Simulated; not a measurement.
## From LDA to G0W0: GaP (zincblende (110) film, 5 layers)

How far does one-shot GW move the LDA gap of GaP (zincblende (110) film, 5 layers)?

Method: LDA, then G0W0 on it, plane waves, PAW.

Most raw output is cut from this account.

### 1. The starting structure

The cell holds 10 atoms: 5 Ga and 5 P. Its edges and angles: a = 3.854 Å, b = 5.450 Å, c = 39.100 Å, α = 90.0°, β = 90.0°, γ = 90.0°. It derives from GaP. Vacuum lies along c.

The structure was relaxed with LDA (ions only). The runs that relaxed it are not among those shown. The default PAW set here is soft_2. Its files were made with PBE. The Coulomb interaction is cut off across the vacuum.

### 2. Bands along the symmetry lines

Levels along a band path and on the mesh show where this functional puts the band edges.

This step: DFT, LDA, plane waves, PAW.

input.yaml reads:

```yaml
crystal:
  lattice:
    - [3.8540855109, 0.0, 0.0]
    - [0.0, 5.4505, 0.0]
    - [0.0, 0.0, 39.1]
  atoms:
    - { symbol: Ga, position: [0.0, 0.0531789809, 0.414009429] }
    - { symbol: P, position: [0.5, 0.2578852108, 0.3983916418] }
    - { symbol: Ga, position: [0.5, 0.478742144, 0.4500694113] }
    - { symbol: P, position: [0.0, 0.7262558096, 0.4515372254] }
    - { symbol: Ga, position: [0.0, -0.0166443254, 0.5] }
    - { symbol: P, position: [0.5, 0.2345200346, 0.5] }
    - { symbol: Ga, position: [0.5, 0.478742144, 0.5499305887] }
    - { symbol: P, position: [0.0, 0.7262558096, 0.5484627746] }
    - { symbol: Ga, position: [0.0, 0.0531789809, 0.585990571] }
    - { symbol: P, position: [0.5, 0.2578852108, 0.6016083582] }
  periodic: [true, true, false]
kpoints:
  mp_grid: { grid: [6, 4, 1] }
  band_path:
    path: [[0, 0, 0], [0.5, 0, 0], [0.5, 0.5, 0], [0, 0.5, 0], [0, 0, 0]]
    npoints: 6
hamiltonian:
  xc: lda
scf:
  occupations: { method: fermi_dirac, width: 0.02 }
  n_extra_bands: 7
output:
  eigenvalues: true
  write_density: true
  write_potential: true
  elf: true
  volumetric_format: npy
```

Started as:

```bash
> dft run input.yaml --threads 3 --pin off --max-ram 64512MiB --backend cuda --events-out ev --progress --plain --runs-dir out --devices 1 --max-vram 24GiB  # rebuilt from the run's record
```

Elapsed: 5.8 s, on 1 × NVIDIA H100 80GB HBM3 (shared by 3 runs) with 3 threads of AMD EPYC 7R13 (Zen 3), shared host; peak memory 1.3 GiB.

Numbers from this step:

```
filled bands                    : 45
gap                             : 0.8838 eV
valence top at                  : Γ
conduction bottom at            : X
least direct gap                : 1.487 eV
cell height                     : 39.1 Å
thickness between outer atoms   : 7.946 Å
ionisation potential (top face) : 5.559 eV
electron affinity (top face)    : 4.675 eV
```

Over mesh and path the gap is 0.884 eV, from k = Γ to k = (0.500, 0.000, 0.000). The least direct gap found is 1.487 eV, at k = (0.500, 0.000, 0.000). The program's warnings for this run: xc potential rough in thin density.

Electronic bands along the path, in eV, zero at the top of the highest nominally filled band:

```tsv
point	band 42	band 43	band 44	band 45	band 46	band 47	band 48	band 49
Γ	-0.44	-0.33	-0.33	0.00	1.58	1.78	2.05	2.63
halfway	-1.65	-1.36	-0.94	-0.46	1.84	2.10	2.92	2.93
X	-1.82	-1.64	-1.08	-0.60	0.88	1.42	1.87	2.52
halfway	-1.73	-1.45	-0.95	-0.52	1.45	1.50	2.56	2.92
S	-1.70	-1.41	-0.70	-0.45	1.34	2.48	2.79	3.12
halfway	-1.37	-1.10	-0.77	-0.41	2.11	2.46	3.16	3.22
Y	-1.13	-0.96	-0.74	-0.72	1.63	1.72	1.94	2.56
halfway	-0.75	-0.61	-0.57	-0.26	1.57	2.05	2.21	2.32
Γ	-0.44	-0.33	-0.33	0.00	1.58	1.78	2.05	2.63
```

ELF in the cb plane at fractional x = 0.000, with atoms of Ga and P within 0.2 Å of it. It is the smooth field of the valence electrons, not physical close to the nuclei.

Values, 8 rows by 16 columns, each cell a mean:
```
0.00 0.00 0.00 0.00 0.00 0.00 0.05 0.19 0.25 0.64 0.66 0.19 0.26 0.70 0.56 0.23
0.00 0.00 0.00 0.00 0.00 0.00 0.01 0.13 0.56 0.63 0.62 0.45 0.57 0.49 0.74 0.44
0.00 0.00 0.00 0.00 0.00 0.00 0.00 0.03 0.43 0.47 0.47 0.37 0.49 0.35 0.57 0.31
0.00 0.00 0.00 0.00 0.00 0.00 0.00 0.01 0.13 0.60 0.60 0.12 0.20 0.65 0.52 0.07
0.00 0.00 0.00 0.00 0.00 0.00 0.01 0.03 0.04 0.14 0.15 0.03 0.04 0.18 0.11 0.04
0.00 0.00 0.00 0.00 0.00 0.00 0.02 0.11 0.19 0.09 0.03 0.10 0.08 0.03 0.11 0.19
0.00 0.00 0.00 0.00 0.00 0.00 0.05 0.24 0.20 0.17 0.09 0.24 0.23 0.08 0.19 0.21
0.00 0.00 0.00 0.00 0.00 0.00 0.07 0.23 0.08 0.24 0.26 0.16 0.18 0.27 0.19 0.11
```
Columns run along c (16.0 Å, from fractional 0.20 to 0.61 of the cell), rows up along b (5.5 Å). Atoms in or near the plane, at fractional coordinates: Ga at (0.41, 0.05), P at (0.45, 0.73), Ga at (0.50, 0.98), P at (0.55, 0.73), Ga at (0.59, 0.05).

Valence density in the cb plane at fractional x = 0.000, with atoms of Ga and P within 0.2 Å of it. It is the smooth field of the valence electrons, not physical close to the nuclei.

Ten steps, logarithmic in the rise over the least value, from '0' (0 e/Å³) to '9' (29 e/Å³), each cell a mean:
```
00000000000000000000013532111126984211123442
00000000000000000000001122222223442222222211
00000000000000000000000112222221111222222100
00000000000000000000000012101211011220022100
00000000000000000000000012212210001121121000
00000000000000000000000001222100000122211000
00000000000000000000000000111000000011110000
00000000000000000000000000000000000000000000
00000000000000000000000000000000000000000000
00000000000000000000000000000000000000000000
00000000000000000000011110000000000000001111
00000000000000000000013531000001111000012442
00000000000000000000138973100013542100015995
00000000000000000000138973100126984100125995
```
Columns run along c (16.0 Å, from fractional 0.20 to 0.61 of the cell), rows up along b (5.5 Å). Atoms in or near the plane, at fractional coordinates: Ga at (0.41, 0.05), P at (0.45, 0.73), Ga at (0.50, 0.98), P at (0.55, 0.73), Ga at (0.59, 0.05).

### 3. The quasiparticle correction

G0W0 replaces the xc potential by a self-energy built once from the orbitals of the start. Levels are corrected in the window of bands that the input names, at points of the mesh.

This step: G0W0 on LDA, plane waves, PAW.

input.yaml, the sections that differ from step 2:

```yaml
kpoints:
  mp_grid: { grid: [6, 4, 1] }
scf:
  occupations: { method: fixed }
  convergence: { dr2_threshold: 1.0e-10 }
gw:
  n_empty_bands: 866
  ecut_chi: 60.0
  qp_bands: [v2, c2]
  qp_kpoints: band_edges
  screening: { model: contour_deformation }
# crystal, hamiltonian: as in step 2
# output: removed
```

The job ended after 67 s (1 × NVIDIA H100 80GB HBM3 (shared by 3 runs) with 3 threads; peak memory 6.1 GiB; 2 min of CPU time).

Numbers from this step:

| Item | Value |
| --- | --- |
| bands summed | 911 |
| plane waves in the screening matrix | 887 |
| q-points in the mesh | 24 |
| G0W0 gap over the corrected points | 1.653 eV |
| k of the valence top | 0, 0, 0 |
| k of the conduction bottom | -0.5, 0, 0 |
| starting gap on the mesh | 0.8838 eV |
| Z at the valence top | 0.7471 |
| Z at the conduction bottom | 0.7611 |
| least direct G0W0 gap over the corrected points | 2.367 eV |

Over 9 of 12 irreducible mesh points the G0W0 gap is 1.653 eV, from k = Γ to k = (-0.500, 0.000, 0.000). The LDA gap of this run on the mesh is 0.884 eV. The two states that bound the G0W0 gap lie that far apart at the start, so the correction of the gap is 1.653 − 0.884 = +0.769 eV.

Labels follow the order of the start: v1 is the top filled band, c1 the lowest empty one; levels that stay degenerate share a row, the window can cut a multiplet, doubted levels are not marked in this list, bands outside the window were not corrected, and the list may be a part of the corrected levels. The levels before and after the correction (eV, zero at the valence-band top of each column):

```tsv
	conduction bottom	valence top
Kohn-Sham	0.88	0.00
G0W0	1.65	0.00
```

```tsv
	level	occupation	energy (eV)
Kohn-Sham	Γ v2	2	-0.326
Kohn-Sham	Γ v1	2	0.000
Kohn-Sham	Γ c1	0	1.578
Kohn-Sham	Γ c2	0	1.784
Kohn-Sham	(-0.5 0 0) v2	2	-1.080
Kohn-Sham	(-0.5 0 0) v1	2	-0.603
Kohn-Sham	(-0.5 0 0) c1	0	0.884
Kohn-Sham	(-0.5 0 0) c2	0	1.422
G0W0	Γ v2	2	-0.325
G0W0	Γ v1	2	0.000
G0W0	Γ c1	0	2.404
G0W0	Γ c2	0	2.797
G0W0	(-0.5 0 0) v2	2	-1.248
G0W0	(-0.5 0 0) v1	2	-0.713
G0W0	(-0.5 0 0) c1	0	1.653
G0W0	(-0.5 0 0) c2	0	2.241
```

The parts of the quasiparticle energy for the two states that bound the G0W0 gap, in eV on the run's own scale (QP = start + Σx + Σc − Vxc, with Σc at the quasiparticle energy):

```tsv
edge	k	band	start	Σx	Σc	Vxc	Z	QP
valence top	Γ	45	−5.559	−17.056	1.248	−15.575	0.747	−5.792
conduction bottom	(-0.500, 0.000, 0.000)	46	−4.675	−7.615	−3.218	−11.370	0.761	−4.139
```

### 4. Spin-orbit coupling

This run has two-component orbitals with spin-orbit coupling.

This step: DFT, LDA with spin-orbit coupling, plane waves, PAW.

input.yaml, the sections that differ from step 3:

```yaml
kpoints:
  mp_grid: { grid: [6, 4, 1] }
  band_path:
    path: [[0.0, 0.0, 0.0], [0.5, 0.0, 0.0], [0.5, 0.5, 0.0], [0.0, 0.5, 0.0]]
    npoints: 1
scf:
  occupations: { method: fermi_dirac, width: 0.02 }
  n_extra_bands: 14
magnetization:
  noncollinear: true
  spin_orbit: true
output:
  eigenvalues: true
# crystal, hamiltonian: as in step 3
# gw: removed
```

Elapsed: 7.3 s, on 1 × NVIDIA H100 80GB HBM3 (shared by 3 runs) with 3 threads; peak memory 1.4 GiB.

Numbers from this step:

```yaml
gap: 0.8820 eV
valence_top_at: Γ
conduction_bottom_at: X
least_direct_gap: 1.487 eV
cell_height: 39.1 Å
thickness_between_outer_atoms: 7.946 Å
ionisation_potential_top_face: 5.557 eV
electron_affinity_top_face: 4.675 eV
```

Over mesh and listed points the gap is 0.882 eV, from k = Γ to k = (0.500, 0.000, 0.000). The least direct gap found is 1.487 eV, at k = (0.500, 0.000, 0.000). LDA+SOC against LDA: 0.882 − 0.884 = −0.002 eV, with the same mesh, set of files (read in its fully relativistic form for the spin-orbit run) and cutoff, and both edges at the same k points. The spin-orbit run sees mesh and listed points alone, so its gap is an upper bound: the coupling can move an edge off these points, the more so as this crystal has no centre of inversion, and the change over the zone, its sign included where it is small, is not known.

### 5. The runs together

Each gap is the least one over the points named; times are wall times on shared hosts, not benchmarks. A G0W0 time includes the run's own self-consistent start. Runs with listed points see these and the mesh alone, so an edge that moves elsewhere is missed. Symmetry makes (0.500, 0.000, 0.000) and (-0.500, 0.000, 0.000) one point.

```tsv
level	mesh	files, cutoff	bands summed, screening	points	gap (eV)	valence top	conduction bottom	least direct gap (eV)	time
LDA	6×4×1	soft_2 PAW, 420 eV	-	mesh and path	0.884	Γ	(0.500, 0.000, 0.000)	1.487	5.8 s
LDA+SOC	6×4×1	soft_2 PAW, 420 eV	-	mesh and listed points	0.882	Γ	(0.500, 0.000, 0.000)	1.487	7.3 s
G0W0@LDA	6×4×1	soft_2 PAW, 420 eV	911, 60 eV	9 of 12 irreducible mesh points	1.653	Γ	(-0.500, 0.000, 0.000)	2.367	67 s
```

### 6. Outcome

* LDA gap over mesh and path: 0.884 eV, from k = Γ to k = (0.500, 0.000, 0.000)
* G0W0@LDA gap over 9 of 12 irreducible mesh points: 1.653 eV, from k = Γ to k = (-0.500, 0.000, 0.000)
* LDA+SOC gap over mesh and listed points: 0.882 eV
* GW settings: 6×4×1 mesh, 866 empty bands, screening to 60 eV
* known limits: finite bands, screening cutoff and k mesh; no spin-orbit coupling in G0W0; d shells not analysed

In words: Over 9 of 12 irreducible mesh points the G0W0 gap is 1.653 eV, from k = Γ to k = (-0.500, 0.000, 0.000). The LDA gap of this run on the mesh is 0.884 eV. The two states that bound the G0W0 gap lie that far apart at the start, so the correction of the gap is 1.653 − 0.884 = +0.769 eV. The valence state moves by −5.792 − (−5.559) = −0.233 eV and the conduction state by −4.139 − (−4.675) = +0.536 eV, on the run's own scale; how far single levels stand from their limit in bands is not shown. Both edges that LDA shows over mesh and path lie at k points where levels were corrected. Levels at other points were not corrected, so a lower G0W0 gap elsewhere in the zone is not ruled out. No second run with other bands and screening cutoff is shown, so the distance to the basis limit is not known. LDA+SOC against LDA: 0.882 − 0.884 = −0.002 eV, with the same mesh, set of files (read in its fully relativistic form for the spin-orbit run) and cutoff, and both edges at the same k points. The spin-orbit run sees mesh and listed points alone, so its gap is an upper bound: the coupling can move an edge off these points, the more so as this crystal has no centre of inversion, and the change over the zone, its sign included where it is small, is not known. What spin-orbit coupling does to the G0W0 levels was not computed, so no sum with the G0W0 gap is formed. The G0W0 runs are scalar-relativistic. One-shot GW is known to converge slowly in bands for compounds with shallow d shells. The cell holds Ga; the filling of the d shell and its place against the gap were not analysed here. No pair of G0W0 runs that differ in the mesh alone is shown (6×4×1 is a supercell whose nearest images lie 22 Å apart), so the error from the mesh is not known here. G0W0 is shown with one set of atomic data (soft_2 PAW), so the error from the files is not known here.

[Paths, hosts, dates, memory and timing lines, banners, echoed tables and standing remarks are left out of the program output.]

[Logs are printed without paths, hosts, clocks, repeated set-up lines and the standing remarks that a program may print on its own settings, such as how far it seeks lower states.]

[Runs of the session that timed out or met a known fault of the program may be left out.]

[Cells called generated may have been cut or substituted from an entry of the Crystallography Open Database or the Materials Project.]

[Hosts, paths, dates, database ids (printed as entryN), source tags and the programs' standing remarks are cut or masked in the printed files.]
